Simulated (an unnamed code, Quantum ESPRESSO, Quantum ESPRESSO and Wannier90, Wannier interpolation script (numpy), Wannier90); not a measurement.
**1T TaSe2 monolayer: intrinsic spin Hall effect**

How well does 1T TaSe2 monolayer turn a charge current into a spin current?

Method: PBE, plane waves, spinors with spin–orbit coupling; Wannier interpolation, in Quantum ESPRESSO and Wannier90.

### 1. The structure

The cell holds 3 atoms: 1 Ta and 2 Se. Cell: a = 3.979 Å, b = 3.979 Å, c = 16.350 Å, α = 90.0°, β = 90.0°, γ = 120.0°. own sheet built from covalent radii, 13 A of vacuum; start for a relaxation. Vacuum lies along c.

 

### 2. Coarse relaxation

The built sheet is only a guess, so atoms and in-plane cell are relaxed first, cheaply: no spin–orbit coupling and a coarse mesh. The height of the cell is held.

input.yaml

```yaml
crystal:
  lattice:
    - [3.9788, 0.0, 0.0]
    - [-1.9894, 3.445742, 0.0]
    - [0.0, 0.0, 16.35]
  atoms:
    - { symbol: Ta, position: [0.0, 0.0, 0.5] }
    - { symbol: Se, position: [0.33333333, 0.66666667, 0.60234399] }
    - { symbol: Se, position: [0.66666667, 0.33333333, 0.39765601] }
kpoints:
  mp_grid: { grid: [5, 5, 1] }
scf:
  occupations: { method: fermi_dirac, width: 0.05 }
  max_iter: 100
  lower_state_search: "off"
hamiltonian:
  xc: pbe
  pseudopotentials: { kind: paw, paw: { folder: soft_1 } }
relax:
  adjacent_minimum: "off"
  f_tol: 0.05
  max_steps: 40
  cell: { fix: [c, alpha, beta] }
```

Started as:

```
$ dft run input.yaml --threads 4 --pin off --max-ram 10240MiB --backend cpu --events-out ev --progress --plain --runs-dir out
```

Numbers of over 12 decimals in the logs are rounded to 6 here.

The log of the run:

```text
Engine: dft, aarch64-unknown-linux-gnu
Pseudopotentials: kind: paw
Pseudopotential: Ta, paw, valence charge 13, recommended cutoff 420 eV (normal), soft_1/Ta.paw
Pseudopotential: Se, paw, valence charge 16, recommended cutoff 420 eV (normal), soft_1/Se.paw
Functional definition: PBE
  parameter kappa = 0.804
  parameter beta = 0.066725
  exchange = pbe_x(kappa = kappa, mu = beta*pi^2/3)
[...]
F+E_penalty+E_count = -20873.81044321 eV   max|allowed force component| = 1.650e-2 eV/Å   (the final SCF, on the basis selected at the relaxed cell)
  cell:  # Å, volume = 175.3090 Å³
    - [3.518665, 0, 0]
    - [-1.759332, 3.047253, 0]
    - [0, 0, 16.35]
  atoms:
    - { symbol: Ta, position: [0, 0, 0.5] }
    - { symbol: Se, position: [0.333333, 0.666667, 0.600285] }
    - { symbol: Se, position: [0.666667, 0.333333, 0.399715] }
[key lines of the parts left out:]
SCF converged after 6 iterations
Free energy (F): -20873.810443 eV
Fermi energy:    1.486498 eV
P = ⅓ Tr σ = 0.0060 GPa (0.060 kbar)
```

Elapsed: 3.2 s, on 4 threads of Arm Neoverse V2, shared host; peak memory 0.49 GiB; 10 s of CPU time.

Step by step:

```tsv
step	energy less that of the first step (eV)	largest force component (eV/Å)	pressure (GPa)	volume (Å³)
1	0.0000	1.9936	-6.03	224.16
2	-0.8159	0.0143	-2.62	212.34
3	-1.2108	0.4311	-0.71	191.69
4	-1.3359	0.1708	-0.01	171.99
5	-1.3448	0.0173	0.01	175.31
6*	-1.3435	0.0165	0.01	175.31
```

Relaxation steps marked * repeat the geometry before them on a plane-wave basis chosen anew for their cell, so energy and pressure can jump there.

Forces are held to the 12 operations that the run works with; a distortion that breaks them can't arise in this run.

```tsv
cell as run	before	after	change
a (Å)	3.979	3.519	-11.6 %
b (Å)	3.979	3.519	-11.6 %
```

The atoms that moved most (Å, along periodic axes as changes of fractional coordinates times the final cell, across vacuum about the mean position):

```tsv
atom	dx	dy	dz	length
Se3	0.000	0.000	0.034	0.034
Se2	0.000	0.000	-0.034	0.034
```

Final coordinates:

```xyz
3
Lattice="3.5187 0.0000 0.0000 -1.7593 3.0473 0.0000 0.0000 0.0000 16.3500" Properties=species:S:1:pos:R:3
Ta    0.0000    0.0000    8.1750
Se    0.0000    2.0315    9.8147
Se    1.7593    1.0158    6.5353
```

### 3. Relaxation

A finer mesh and a tighter force limit finish the relaxation; a new start also renews the basis for the changed cell.

input.yaml, the sections that differ from step 2:

```yaml
crystal:
  lattice:
    - [3.5186647294, 0.0, 0.0]
    - [-1.7593323647, 3.0472530431, 0.0]
    - [0.0, 0.0, 16.35]
  atoms:
    - { symbol: Ta, position: [0.0, 0.0, 0.5] }
    - { symbol: Se, position: [0.3333333333, 0.6666666667, 0.6002850619] }
    - { symbol: Se, position: [0.6666666667, 0.3333333333, 0.3997149381] }
kpoints:
  mp_grid: { grid: [8, 8, 1] }
relax:
  adjacent_minimum: "off"
  f_tol: 0.01
  max_steps: 60
  cell: { fix: [c, alpha, beta] }
# scf, hamiltonian: as in step 2
```

The log of the run:

```text
[...]
Crystal: 3 atoms, lattice volume = 175.309 Å³
Basis set: ecut = 420 eV, 3421 PW (Γ), exchange–correlation on 48×48×240 points (8 copies of the dense FFT grid, shifted against one another)
Bands: 27, of which v1, the nominal top of the filled ones, is band 23 counted from 1 (22 counted from 0)
Symmetry: 12 space group operations
[...]
k-points: 10 of 64
[...]
0.000000      -0.000000      -0.019958
  P = ⅓ Tr σ = -0.0314 GPa (-0.314 kbar)
--- Relaxed structure (3 steps of the walk, 2 accepted, 1 SCFs on fresh bases) ---
[...]
cell:  # Å, volume = 174.0039 Å³
    - [3.505543, 0, 0]
    - [-1.752772, 3.035889, 0]
    - [0, 0, 16.35]
  atoms:
    - { symbol: Ta, position: [0, 0, 0.5] }
    - { symbol: Se, position: [0.333333, 0.666667, 0.601055] }
    - { symbol: Se, position: [0.666667, 0.333333, 0.398945] }
[key lines of the parts left out:]
SCF converged after 4 iterations
Free energy (F): -20873.770661 eV
Fermi energy:    1.419515 eV
```

Run time: 2.5 s. Hardware: 4 threads; peak memory 0.47 GiB; 8.7 s of CPU time.

Step by step:

```tsv
step	energy less that of the first step (eV)	largest force component (eV/Å)	pressure (GPa)	volume (Å³)
1	0.0000	0.0823	0.00	175.31
2	0.0010	0.1702	-0.25	172.87
3	-0.0016	0.0066	-0.03	174.00
4*	-0.0016	0.0065	-0.03	174.00
```

Relaxation steps marked * repeat the geometry before them on a plane-wave basis chosen anew for their cell, so energy and pressure can jump there. Relaxation step 2 was tried and not accepted.

The run keeps the 12 symmetry operations that it works with, so distortions that break them were not tested.

```tsv
cell as run	before	after	change
a (Å)	3.519	3.506	-0.4 %
b (Å)	3.519	3.506	-0.4 %
```

The atoms that moved most (Å, along periodic axes as changes of fractional coordinates times the final cell, across vacuum about the mean position):

```tsv
atom	dx	dy	dz	length
Se3	0.000	0.000	-0.013	0.013
Se2	0.000	0.000	0.013	0.013
```

The relaxed structure:

```
Ta Se
1.0
     3.50554    0.00000    0.00000
    -1.75277    3.03589    0.00000
     0.00000    0.00000   16.35000
Ta Se
1 2
Cartesian
  0.0000 0.0000 8.1750
  0.0000 2.0239 9.8272
  1.7528 1.0120 6.5228
```

The relaxations use PAW potentials, the runs below norm-conserving ones.

### 4. SCF on spinors

Without spin–orbit coupling the spin Hall conductivity of a non-magnetic crystal vanishes, so the run uses two-component states. It also sets the energy scale for the windows of the Wannier step.

scf.in

```
&control
  calculation = 'scf', prefix = 'w', outdir = './tmp', pseudo_dir = './pseudo'
/
&system
  ibrav = 0, nat = 3, ntyp = 2
  ecutwfc = 73
  occupations = 'smearing', smearing = 'fd', degauss = 0.003675
  nbnd = 59
  noncolin = .true., lspinorb = .true.
/
&electrons
  conv_thr = 1e-09, mixing_beta = 0.4, mixing_mode = 'plain', electron_maxstep = 100
/
CELL_PARAMETERS angstrom
 3.50554308 0.00000000 -0.00000000
 -1.75277154 3.03588936 -0.00000000
 -0.00000000 -0.00000000 16.35000000
ATOMIC_SPECIES
 Ta 1.0 Ta.upf
 Se 1.0 Se.upf
ATOMIC_POSITIONS crystal
 Ta -0.00000000 0.00000000 0.50000000
 Se 0.33333333 0.66666667 0.60105456
 Se 0.66666667 0.33333333 0.39894544
K_POINTS automatic
 7 7 1 0 0 0
```

Started as:

```
$ OMP_NUM_THREADS=1 mpirun -n 4 pw.x -nk 4 -in scf.in > scf.out
```

The log of the run:

```text
[excerpt: banner, timings and solver notes left out]
Program PWSCF v.7.5 starts
     bravais-lattice index     =            0
     lattice parameter (alat)  =       6.6245  a.u.
     unit-cell volume          =    1174.2366 (a.u.)^3
     number of atoms/cell      =            3
     number of atomic types    =            2
     number of electrons       =        45.00
     number of Kohn-Sham states=           59
     kinetic-energy cutoff     =      73.0000  Ry
     charge density cutoff     =     292.0000  Ry
     scf convergence threshold =      1.0E-09
     mixing beta               =       0.4000
     number of iterations used =            8  plain     mixing
     Exchange-correlation= PBE
                           (   1   4   3   4   0   0   0)
     Non magnetic calculation with spin-orbit
     celldm(1)=   6.624516  celldm(2)=   0.000000  celldm(3)=   0.000000
     celldm(4)=   0.000000  celldm(5)=   0.000000  celldm(6)=   0.000000
     crystal axes: (cart. coord. in units of alat)
               a(1) = (   1.000000   0.000000  -0.000000 )
               a(2) = (  -0.500000   0.866025  -0.000000 )
               a(3) = (  -0.000000  -0.000000   4.664042 )
     reciprocal axes: (cart. coord. in units 2 pi/alat)
               b(1) = (  1.000000  0.577350  0.000000 )
               b(2) = (  0.000000  1.154701  0.000000 )
               b(3) = (  0.000000  0.000000  0.214406 )
     PseudoPot. # 1 for Ta read from file:
     ./pseudo/Ta.upf
     Pseudo is Norm-conserving + core correction, Zval = 13.0
     Generated using ONCVPSP code by D. R. Hamann
     PseudoPot. # 2 for Se read from file:
     ./pseudo/Se.upf
     Pseudo is Norm-conserving + core correction, Zval = 16.0
     Generated using ONCVPSP code by D. R. Hamann
     atomic species   valence    mass     pseudopotential
     Ta               13.00     1.00000     Ta( 1.00)
     Se               16.00     1.00000     Se( 1.00)
     12 Sym. Ops., with inversion, found
   Cartesian axes
     site n.     atom                  positions (alat units)
         1        Ta     tau(   1) = (  -0.0000000   0.0000000   2.3320210  )
         2        Se     tau(   2) = (  -0.0000000   0.5773503   2.8033437  )
         3        Se     tau(   3) = (   0.5000000   0.2886751   1.8606983  )
     number of k points=     8  Fermi-Dirac smearing, width (Ry)=  0.0037
                       cart. coord. in units 2pi/alat
        k(    1) = (   0.0000000   0.0000000   0.0000000), wk =   0.0204082
[... cut ...]
    -3.6924  -3.6924  -3.0144  -3.0144  -2.2003  -2.2003  -1.7485  -1.7485
    -1.1634  -1.1634  -0.6167  -0.6167   1.8116   1.8116   2.9865   2.9865
     4.1162   4.1162   4.8830   4.8830   6.2069   6.2069   7.3411   7.3411
     7.8193   7.8193   8.2855
          k = 0.1429 0.5774 0.0000 ( 12391 PWs)   bands (ev):
   -66.9840 -66.9840 -46.6884 -46.6884 -46.6881 -46.6881 -46.6788 -46.6788
   -46.6785 -46.6785 -45.7966 -45.7966 -45.7962 -45.7962 -45.7913 -45.7913
   -45.7905 -45.7905 -45.7818 -45.7818 -45.7816 -45.7816 -39.8768 -39.8768
   -31.2739 -31.2739 -31.1162 -31.1162 -11.3822 -11.3822 -11.0517 -11.0517
    -4.3339  -4.3339  -2.9935  -2.9935  -2.1171  -2.1171  -1.7740  -1.7740
    -1.3254  -1.3254  -0.8862  -0.8862   1.6706   1.6706   3.6404   3.6404
     4.0904   4.0904   5.2675   5.2675   6.0544   6.0544   7.1555   7.1555
     7.4028   7.4028   9.2630
          k = 0.2857 0.4949 0.0000 ( 12439 PWs)   bands (ev):
   -66.9838 -66.9838 -46.6885 -46.6885 -46.6883 -46.6883 -46.6789 -46.6789
   -46.6787 -46.6787 -45.7967 -45.7967 -45.7963 -45.7963 -45.7915 -45.7915
   -45.7908 -45.7908 -45.7819 -45.7819 -45.7817 -45.7817 -39.8781 -39.8781
   -31.2719 -31.2719 -31.1250 -31.1250 -11.2161 -11.2161 -11.1301 -11.1301
    -3.7159  -3.7159  -3.1106  -3.1106  -2.5799  -2.5799  -1.8647  -1.8647
    -1.6577  -1.6577  -1.2573  -1.2573   2.6609   2.6609   2.9001   2.9001
     3.8526   3.8526   5.0330   5.0330   6.2738   6.2738   7.3955   7.3955
     8.5104   8.5105   8.7951
     the Fermi energy is     1.7408 ev
!    total energy              =    -615.49062309 Ry
     estimated scf accuracy    <          3.4E-10 Ry
     smearing contrib. (-TS)   =      -0.00220981 Ry
     internal energy E=F+TS    =    -615.48841328 Ry
     The total energy is F=E-TS. E is the sum of the following terms:
     one-electron contribution =   -1911.47228818 Ry
     hartree contribution      =     951.08469559 Ry
     xc contribution           =    -126.47338317 Ry
     ewald contribution        =     471.37256248 Ry
     convergence has been achieved in  10 iterations
     XML data file, charge density, pseudopotentials, collected wavefunctions
     Called by init_run:
     Called by electrons:
     Called by c_bands:
     Called by *egterg:
     Called by h_psi:
     General routines
     Parallel routines
=------------------------------------------------------------------------------=
   JOB DONE.
=------------------------------------------------------------------------------=
=------------------------------------------------------------------------------=
   JOB DONE.
=------------------------------------------------------------------------------=
```

Numbers from this step:

```yaml
fermi_energy: 1.741 eV
```

The run, held to time reversal, converged; its Fermi energy lies at 1.74 eV on this program's zero.

### 5. States along a path

A path that lies mostly off the mesh serves as the test of the interpolation.

bands.in

```
&control
  calculation = 'bands', prefix = 'w', outdir = './tmp', pseudo_dir = './pseudo', verbosity = 'low'
/
&system
  ibrav = 0, nat = 3, ntyp = 2
  ecutwfc = 73
  occupations = 'smearing', smearing = 'fd', degauss = 0.003675
  nbnd = 59
  noncolin = .true., lspinorb = .true.
/
&electrons
  conv_thr = 1e-09, mixing_beta = 0.4, mixing_mode = 'plain', electron_maxstep = 100, diago_full_acc = .true.
/
CELL_PARAMETERS angstrom
 3.50554308 0.00000000 -0.00000000
 -1.75277154 3.03588936 -0.00000000
 -0.00000000 -0.00000000 16.35000000
ATOMIC_SPECIES
 Ta 1.0 Ta.upf
 Se 1.0 Se.upf
ATOMIC_POSITIONS crystal
 Ta -0.00000000 0.00000000 0.50000000
 Se 0.33333333 0.66666667 0.60105456
 Se 0.66666667 0.33333333 0.39894544
K_POINTS crystal_b
4
 0.00000000 0.00000000 0.00000000 10
 0.50000000 -0.00000000 -0.00000000 10
 0.33333333 0.33333333 -0.00000000 10
 0.00000000 0.00000000 0.00000000 10
```

Started as:

```
$ OMP_NUM_THREADS=1 mpirun -n 4 pw.x -nk 4 -in bands.in > bands.out
```

The log of the run:

```text
[excerpt: banner, timings and solver notes left out]
[banner, memory and clock lines left out]
     bravais-lattice index     =            0
     lattice parameter (alat)  =       6.6245  a.u.
     unit-cell volume          =    1174.2366 (a.u.)^3
     number of atoms/cell      =            3
     number of atomic types    =            2
     number of electrons       =        45.00
     number of Kohn-Sham states=           59
     kinetic-energy cutoff     =      73.0000  Ry
     charge density cutoff     =     292.0000  Ry
     Exchange-correlation= PBE
[...]
-46.6786 -46.6786 -45.7970 -45.7970 -45.7967 -45.7967 -45.7907 -45.7907
   -45.7905 -45.7905 -45.7819 -45.7819 -45.7817 -45.7817 -39.8444 -39.8444
   -31.1161 -31.1161 -31.1142 -31.1142 -12.8363 -12.8363 -11.7375 -11.7375
    -4.2163  -4.2163  -1.4236  -1.4236  -1.4129  -1.4129  -0.7538  -0.7538
     1.3698   1.3698   1.6868   1.6868   1.7323   1.7323   1.8995   1.8995
     2.1117   2.1117   5.4253   5.4253   5.5610   5.5610   5.6755   5.6755
     6.2011   6.2011   6.6884
     XML data file, pseudopotentials, collected wavefunctions
```

### 6. States on the Wannier mesh

This interface needs every point of a uniform mesh, without symmetry, and many empty states for the outer window.

nscf.in

```
&control
  calculation = 'nscf', prefix = 'w', outdir = './tmp', pseudo_dir = './pseudo', verbosity = 'low'
/
&system
  ibrav = 0, nat = 3, ntyp = 2
  ecutwfc = 73
  occupations = 'smearing', smearing = 'fd', degauss = 0.003675
  nbnd = 122
  noncolin = .true., lspinorb = .true.
  nosym = .true., noinv = .true.
/
&electrons
  conv_thr = 1e-09, mixing_beta = 0.4, mixing_mode = 'plain', electron_maxstep = 100, diago_full_acc = .true.
/
CELL_PARAMETERS angstrom
 3.50554308 0.00000000 -0.00000000
 -1.75277154 3.03588936 -0.00000000
 -0.00000000 -0.00000000 16.35000000
ATOMIC_SPECIES
 Ta 1.0 Ta.upf
 Se 1.0 Se.upf
ATOMIC_POSITIONS crystal
 Ta -0.00000000 0.00000000 0.50000000
 Se 0.33333333 0.66666667 0.60105456
 Se 0.66666667 0.33333333 0.39894544
K_POINTS crystal
25
 0.0000000000 0.0000000000 0.0000000000 0.04000000
 0.0000000000 0.2000000000 0.0000000000 0.04000000
 0.0000000000 0.4000000000 0.0000000000 0.04000000
 ... (the rest of the uniform mesh)
```

Started as:

```
$ OMP_NUM_THREADS=1 mpirun -n 4 pw.x -nk 4 -in nscf.in > nscf.out
```

The log of the run:

```text
[excerpt: banner, timings and solver notes left out]
[banner, memory and clock lines left out]
     bravais-lattice index     =            0
     lattice parameter (alat)  =       6.6245  a.u.
     unit-cell volume          =    1174.2366 (a.u.)^3
     number of atoms/cell      =            3
     number of atomic types    =            2
     number of electrons       =        45.00
     number of Kohn-Sham states=          122
     kinetic-energy cutoff     =      73.0000  Ry
     charge density cutoff     =     292.0000  Ry
[...]
15.7418  15.7418  16.0888  16.0888  16.4994  16.4994  16.7160  16.7160
    17.0884  17.0884  18.2076  18.2076  18.3211  18.3211  18.4084  18.4084
    19.2254  19.2254  19.6041  19.6041  19.9656  19.9656  20.4109  20.4109
    20.9272  20.9272  21.2765  21.2765  21.5544  21.5544  22.6404  22.6404
    22.7095  22.7095
     the Fermi energy is     1.7594 ev
     (compare with:     1.7408 eV, computed in scf)
     XML data file, pseudopotentials, collected wavefunctions
```

### 7. Overlaps, projections and spin matrices

Overlaps between neighbouring points give spreads and the position operator; the spin matrices serve the spin current.

pw2wan.in

```
&inputpp
  outdir = './tmp', prefix = 'w', seedname = 'w'
  write_mmn = .true., write_amn = .true., write_spn = .true., spn_formatted = .true.
/
```

Started as:

```
$ OMP_NUM_THREADS=1 mpirun -n 4 pw2wannier90.x -in pw2wan.in > pw2wannier90.out
```

The log of the run:

```text
[excerpt: banner, timings and solver notes left out]
[banner, memory and clock lines left out]
     Reading nscf_save data
     ./tmp/w.save/
     IMPORTANT: XC functional enforced from input :
     Exchange-correlation= PBE
                           (   1   4   3   4   0   0   0)
     Any further DFT definition will be discarded
     Please, verify this is what you really want
     Reading collected, re-writing distributed wavefunctions
      Spin CASE ( non-collinear )
  Wannier mode is: standalone
  -----------------
  *** Reading nnkp
  -----------------
[...]
-0.000000    0.000000    2.332021  2  1  1    1.000000
[... cut ...]
  *** Compute  A projections
  Number of local k points =       25
  AMN calculated
  ---------------
  *** Compute  M
  ---------------
  Number of local k points =       25
  MMN calculated
  ------------------
  *** Compute  Spin
  ------------------
  Number of local k points =       25
  SPIN calculated
  *** Orbital terms are not computed
  *** SHC terms are not computed
  ----------------
  *** Write bands
  ----------------
  *** Plot info is not printed
  *** Parity info is not printed
  ------------
  *** Stop pp
  ------------
     Internal routines:
     Internal routines:
```

[end of part 1 of 2]

[Logs and program files are shortened in this print: banners, set-up blocks, solver, clock and traceback lines can be left out without a mark of their own.]

[Logs are printed without paths, hosts, clocks, repeated set-up lines and the standing remarks that a program may print on its own settings, such as how far it seeks lower states.]

[Hosts, paths, dates, database ids (printed as entryN), source tags and the programs' standing remarks are cut or masked in the printed files.]

[Where a cell is said to come from a database of computed structures, the database is the Materials Project.]

[Lattice constants of own cells that a recipe calls measured were typed without a cited source.]
